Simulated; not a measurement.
# Ionisation potential and electron affinity of SnS2/SnS2 (1T bilayer)

Aim: where the band edges of SnS2/SnS2 (1T bilayer) lie below the vacuum, level by level.

Program: an electronic-structure code. Level of theory: density functionals and G0W0, plane waves, PAW, Coulomb interaction cut off across the vacuum. Results are calculated unless marked as measured.

This is a report of a sequence of runs, with most program output left out.

### Step 1. The structure

The cell holds 6 atoms: 2 Sn and 4 S. Cell: a = 3.627 Å, b = 3.627 Å, c = 40.500 Å, α = 90.0°, β = 90.0°, γ = 120.0°. Regions: layer 1 (SnS2), 3 atoms (1 Sn and 2 S); layer 2 (SnS2), 3 atoms (1 Sn and 2 S). Vacuum lies along c.

The structure was relaxed with LDA. The runs that relaxed it are not among those shown. The Coulomb interaction is cut off across the vacuum.

### Step 2. LDA, 6×6×1 mesh

Levels along a band path, at the cheap level, show where the edges lie and whether the meshes to come will hold them.

This step: DFT, LDA, plane waves, PAW; PAW set soft_1.

File input.yaml:

```yaml
crystal:
  lattice:
    - [3.6265353099, 0.0, 0.0]
    - [-1.813267655, 3.1406717061, 0.0]
    - [0.0, 0.0, 40.5]
  atoms:
    - { symbol: Sn, position: [0.0, 0.0, 0.4294629998] }
    - { symbol: S, position: [0.3333333333, 0.6666666667, 0.4657280877] }
    - { symbol: S, position: [0.6666666667, 0.3333333333, 0.393378664] }
    - { symbol: Sn, position: [0.6666666667, 0.3333333333, 0.5704848011] }
    - { symbol: S, position: [0.3333333333, 0.6666666667, 0.606621336] }
    - { symbol: S, position: [0.0, 0.0, 0.5342433797] }
  periodic: [true, true, false]
kpoints:
  mp_grid: { grid: [6, 6, 1] }
  band_path:
    path:
      - [0, 0, 0]
      - [0.5, 0, 0]
      - [0.3333333333333, 0.3333333333333, 0]
      - [0, 0, 0]
    npoints: 10
hamiltonian:
  xc: lda
  pseudopotentials: { kind: paw, paw: { folder: soft_1 }, xc_functional: pbe }
scf:
  occupations: { method: fermi_dirac, width: 0.02 }
  n_extra_bands: 6
output:
  eigenvalues: true
  write_density: true
  write_potential: true
  elf: true
  volumetric_format: npy
```

Command:

```sh
dft run input.yaml --threads 4 --pin off --max-ram 17510MiB --backend cpu --events-out ev --progress --plain --runs-dir out
```

The job ended after 10 s (4 threads of Arm Neoverse V1, shared host; peak memory 0.76 GiB; 41 s of CPU time).

This step gave:

| Property | Result |
| --- | --- |
| filled bands | 26 |
| gap | 1.311 eV |
| valence top at | k = (0.150, 0.000, 0.000) |
| conduction bottom at | M |
| least direct gap | 1.542 eV |
| cell height | 40.5 Å |
| thickness between outer atoms | 8.636 Å |
| ionisation potential (top face) | 6.851 eV |
| electron affinity (top face) | 5.540 eV |

The gap is indirect, with the least direct gap 0.23 eV higher.

The planar mean of the electrostatic potential energy oscillates, so the rows of the table below give means over windows of 1 Å about each position, cut where the curve ends. Its maxima inside the range that stand out by 2 % of the span (Å: eV): -3.8: -12.1, -2.8: -11.8, -2.0: -12.0, 0.0: -0.975, 2.0: -12.0, 2.8: -11.8, 3.8: -12.0. Its minima: -4.1: -12.4, -3.4: -12.9, -2.4: -12.8, -1.7: -12.3, 1.7: -12.3, 2.4: -12.8, 3.4: -12.8, 4.1: -12.3.

Planar mean of the electrostatic potential energy against height above the sheet's middle; means over each step:

```tsv
height above the sheet's middle (Å)	planar mean of the electrostatic potential energy (eV)
-11	-0.0135
-10	-0.0135
-9	-0.0136
-8	-0.0142
-7	-0.0274
-6	-0.332
-5	-5.51
-4	-12.1
-3	-12.3
-2	-12.3
-1	-8.44
0	-1.54
1	-8.42
2	-12.3
3	-12.3
4	-12.1
5	-5.48
6	-0.304
7	-2.2e-4
8	0.0129
9	0.0135
10	0.0135
11	0.0135
```

### Step 3. HSE06, 6×6×1 mesh

The screened hybrid is the usual rung above semilocal functionals: a quarter of exact exchange, cut off beyond a few ångström.

This step: DFT, HSE06, plane waves, PAW; PAW set soft_1.

input.yaml: that of step 2 with these lines changed.

```diff
@@ -17,12 +17,12 @@
     path:
-      - [0, 0, 0]
-      - [0.5, 0, 0]
-      - [0.3333333333333, 0.3333333333333, 0]
-      - [0, 0, 0]
-    npoints: 10
+      - [0.0, 0.0, 0.0]
+      - [0.5, 0.0, 0.0]
+      - [0.3333333333, 0.3333333333, 0.0]
+      - [0.15, 0.0, 0.0]
+    npoints: 1
 hamiltonian:
-  xc: lda
-  pseudopotentials: { kind: paw, paw: { folder: soft_1 }, xc_functional: pbe }
+  xc: hse06
+  pseudopotentials: { kind: paw, paw: { folder: soft_1 } }
 scf:
-  occupations: { method: fermi_dirac, width: 0.02 }
+  occupations: { method: fixed }
   n_extra_bands: 6
@@ -30,5 +30 @@
   eigenvalues: true
-  write_density: true
-  write_potential: true
-  elf: true
-  volumetric_format: npy
```

Wall time 3.1 min (4 threads); peak memory 6.8 GiB.

Numbers from this step:

| Item | Value |
| --- | --- |
| gap | 2.315 eV |
| valence top at | k = (0.150, 0.000, 0.000) |
| conduction bottom at | M |
| least direct gap | 2.567 eV |
| cell height | 40.5 Å |
| thickness between outer atoms | 8.636 Å |
| ionisation potential (top face) | 7.308 eV |
| electron affinity (top face) | 4.994 eV |
| exact-exchange fraction | 0.25 |

The gap stands +1.00 eV against LDA.

### Step 4. G0W0@LDA, 300 bands, 6×6×1 mesh

Now the one-shot GW correction: screening in the RPA, then the self-energy of the levels asked for. This step takes PAW set soft_1 files.

This step: G0W0 on LDA, plane waves, PAW; PAW set soft_1.

input.yaml: that of step 3 with these lines changed.

```diff
@@ -15,16 +15,12 @@
   mp_grid: { grid: [6, 6, 1] }
-  band_path:
-    path:
-      - [0.0, 0.0, 0.0]
-      - [0.5, 0.0, 0.0]
-      - [0.3333333333, 0.3333333333, 0.0]
-      - [0.15, 0.0, 0.0]
-    npoints: 1
 hamiltonian:
-  xc: hse06
-  pseudopotentials: { kind: paw, paw: { folder: soft_1 } }
+  xc: lda
+  pseudopotentials: { kind: paw, paw: { folder: soft_1 }, xc_functional: pbe }
 scf:
   occupations: { method: fixed }
-  n_extra_bands: 6
-output:
-  eigenvalues: true
+gw:
+  n_empty_bands: 274
+  ecut_chi: 41
+  qp_bands: [v2, c2]
+  qp_kpoints: band_edges
+  screening: { model: contour_deformation }
```

Run time: 3 min. Hardware: 4 threads; peak memory 3.1 GiB.

Numbers from this step:

* bands summed: 300
* plane waves in the screening matrix: 241
* G0W0 gap on the mesh: 2.395 eV
* k of the valence top: 0, 0.1667, 0
* k of the conduction bottom: 0, -0.5, 0
* starting gap on the mesh: 1.312 eV
* least direct G0W0 gap on the computed points: 2.669 eV

The gap on the mesh goes from 1.31 eV to 2.40 eV, a correction of +1.08 eV. Between the two edge states, bare exchange in place of the xc potential would open the gap by 5.97 eV, and correlation takes back 4.88 eV.

### Step 5. G0W0@LDA, 706 bands, 6×6×1 mesh

Another rung: the empty bands reach about as high as the screening cutoff, so the two stay in balance.

input.yaml: that of step 4 with these lines changed.

```diff
@@ -20,5 +20,6 @@
   occupations: { method: fixed }
+  convergence: { dr2_threshold: 1.0e-10 }
 gw:
-  n_empty_bands: 274
-  ecut_chi: 41
+  n_empty_bands: 680
+  ecut_chi: 75.0
   qp_bands: [v2, c2]
```

Run time: 20 min. Hardware: 4 threads; peak memory 9 GiB; 77 min of CPU time.

This step gave:

```
bands summed                                 : 706
plane waves in the screening matrix          : 723
G0W0 gap on the mesh                         : 2.412 eV
k of the valence top                         : 0, 0.1667, 0
k of the conduction bottom                   : 0, -0.5, 0
starting gap on the mesh                     : 1.312 eV
least direct G0W0 gap on the computed points : 2.672 eV
```

Against the run with 6×6×1 mesh, 274 empty bands, screening to 41 eV, PAW set soft_1 files, the gap moves by +0.017 eV.

### Step 6. Edges on one scale

Energies in eV below the vacuum level of the top face. Times are wall times on 4 threads of Arm Neoverse V1, shared host, good to a factor of about two.

```tsv
level	mesh	ionisation potential	electron affinity	difference	time
LDA	6×6×1	6.85	5.54	1.31	10 s
HSE06	6×6×1	7.31	4.99	2.31	3.1 min
G0W0@LDA, 300 bands	6×6×1	6.87	4.47	2.40	3 min
G0W0@LDA, 706 bands	6×6×1	7.17	4.76	2.41	20 min
```

### Step 7. Summary of results

| Item | Value |
| --- | --- |
| LDA | IP 6.85 eV, EA 5.54 eV |
| HSE06 | IP 7.31 eV, EA 4.99 eV |
| G0W0@LDA, 706 bands (short of the band limit) | IP 7.17 eV, EA 4.76 eV |
| estimated G0W0 limit | IP 7.39 eV, EA 4.96 eV |
| known limits | not at the basis limit; coarse mesh for a sheet; no spin-orbit coupling |

From 300 to 706 bands the ionisation potential grows by +0.30 eV while the gap changes by +0.02 eV. A line in one over the bands estimates limits of 7.39 eV and 4.96 eV. Against LDA, G0W0 at that limit moves the valence edge by −0.54 eV and the conduction edge by +0.58 eV. Absolute G0W0 levels, the valence edge above all, usually converge more slowly with bands than the gap, and all values hold for this one mesh. The mesh in the plane is coarse for a sheet; gap and any exciton binding can still move on denser ones. The many-body steps are scalar-relativistic: spin-orbit coupling is not in them.

[Paths, hosts, dates, memory and timing lines, banners, echoed tables and standing remarks are left out of the program output.]

[Logs are printed without paths, hosts, clocks, repeated set-up lines and the standing remarks that a program may print on its own settings, such as how far it seeks lower states.]

[Runs of the session that timed out or met a known fault of the program may be left out.]

[Cells called generated may have been cut or substituted from an entry of the Crystallography Open Database or the Materials Project.]

[Hosts, paths, dates, database ids (printed as entryN), source tags and the programs' standing remarks are cut or masked in the printed files.]
